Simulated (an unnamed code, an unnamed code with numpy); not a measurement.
## InGa3P4 (ordered alloy, x = 0.75, cubic ordering, run in its primitive cell, cell built by hand): Seebeck coefficient, 600 K against p-type doping, fitted and tested on a withheld row

The structure was built from a prototype and need not be the compound's stable phase.

System: InGa3P4 (ordered alloy, x = 0.75, cubic ordering, run in its primitive cell, cell built by hand), 3 Ga, 1 In and 4 P in the cell, space group P-43m. Cell as run: a = 5.567, b = 5.567, c = 5.567 Å, angles 90.0, 90.0, 90.0°, 8 atoms.

Method: DFT r2SCAN, scalar-relativistic, plane waves, PAW; PAW set soft_1 (unnamed code). Settings shared by all rows: cutoff 500 eV. The valence top is 3-fold degenerate, so holes have several branches whose masses depend on direction. Spin–orbit coupling, left out here, would split a branch off, which lowers the hole density of states and the p-type Seebeck coefficient. Semilocal functionals usually give gaps that are too small, and light masses that are too light along with them. Spin–orbit coupling is left out, which can shift and split bands of the heavier elements.

Boltzmann transport in rigid bands with a constant relaxation time, without phonon drag. Mean of the diagonal.

Computed values, one withheld:

| p-type doping (cm⁻³) | Seebeck coefficient, 600 K (μV/K) |
| --- | --- |
| 1.000e17 | ? |
| 1.000e18 | 635.2 |
| 3.000e18 | 540.7 |
| 1.000e19 | 437.4 |
| 3.000e19 | 343.9 |
| 1.000e20 | 244.1 |
| 3.000e20 | 161.3 |
| 1.000e21 | 101.2 |

Q: Fit the rows given and predict the Seebeck coefficient, 600 K at p-type doping = 1.000e17 cm⁻³.

**Law.** For a non-degenerate semiconductor the Seebeck coefficient moves by (k/e) ln 10 = 198 μV/K for each decade of carriers, a straight line in log10 n. Only rows with |S| over 200 μV/K (a picked bound, near the onset of degeneracy) and past any maximum of |S| are used. In symbols, S = c0 + c1 log10 n, with Seebeck coefficient, 600 K in μV/K.

**Fit.** Least squares on 5 rows: the means are 18.9908 for log10 n and 440.26 for the value; the sums about the means are Sxx = 2.50063 and Sxy = -489.594. So c1 = Sxy/Sxx = -195.788 and c0 = 440.26 − c1 × 18.9908 = 4158.43.

| p-type doping (cm⁻³) | log10 n | computed | fit | computed − fit |
| --- | --- | --- | --- | --- |
| 1.000e18 | 18 | 635.2 | 634.25 | 0.95 |
| 3.000e18 | 18.477 | 540.7 | 540.86 | -0.16 |
| 1.000e19 | 19 | 437.4 | 438.46 | -1.06 |
| 3.000e19 | 19.477 | 343.9 | 345.07 | -1.17 |
| 1.000e20 | 20 | 244.1 | 242.67 | 1.43 |

The slope is -196 μV/K a decade, 99 % of the non-degenerate 198.

**Prediction.** At p-type doping = 1.000e17 cm⁻³, log10 n = 17, so the law predicts 830.03 μV/K. The computed value is 833.6 μV/K, 3.57 above the prediction (0.4 % of it). The row lies beyond the fitted rows, so this is an extrapolation. The miss is 3.4 times the rms residual of the fit, 1.05.

Wall times in the study that this comes from, which may hold more runs than are used here (unnamed code, r2SCAN, InGa3P4, 8 atoms, k-mesh 4×4×4, cutoff 500 eV), all on 8 threads of Intel Xeon Platinum 8581C at 2.30GHz (Emerald Rapids), shared host:

| run | dense mesh | runs | wall time |
| --- | --- | --- | --- |
| SCF | – | 1 | 1.4 s |
| cell relaxation | – | 3 | 2.9 to 5.2 s each |
| SCF, dense-mesh levels and bands, from a saved state | 8×8×8 | 1 | 5.7 s |
| SCF and states at listed k-points, from a saved state | – | 1 | 14 s |

Each time is that of one step. Some steps read the files of earlier runs, which need not all be listed here.

[Hosts, paths, dates, database ids (printed as entryN), source tags and the programs' standing remarks are cut or masked in the printed files.]
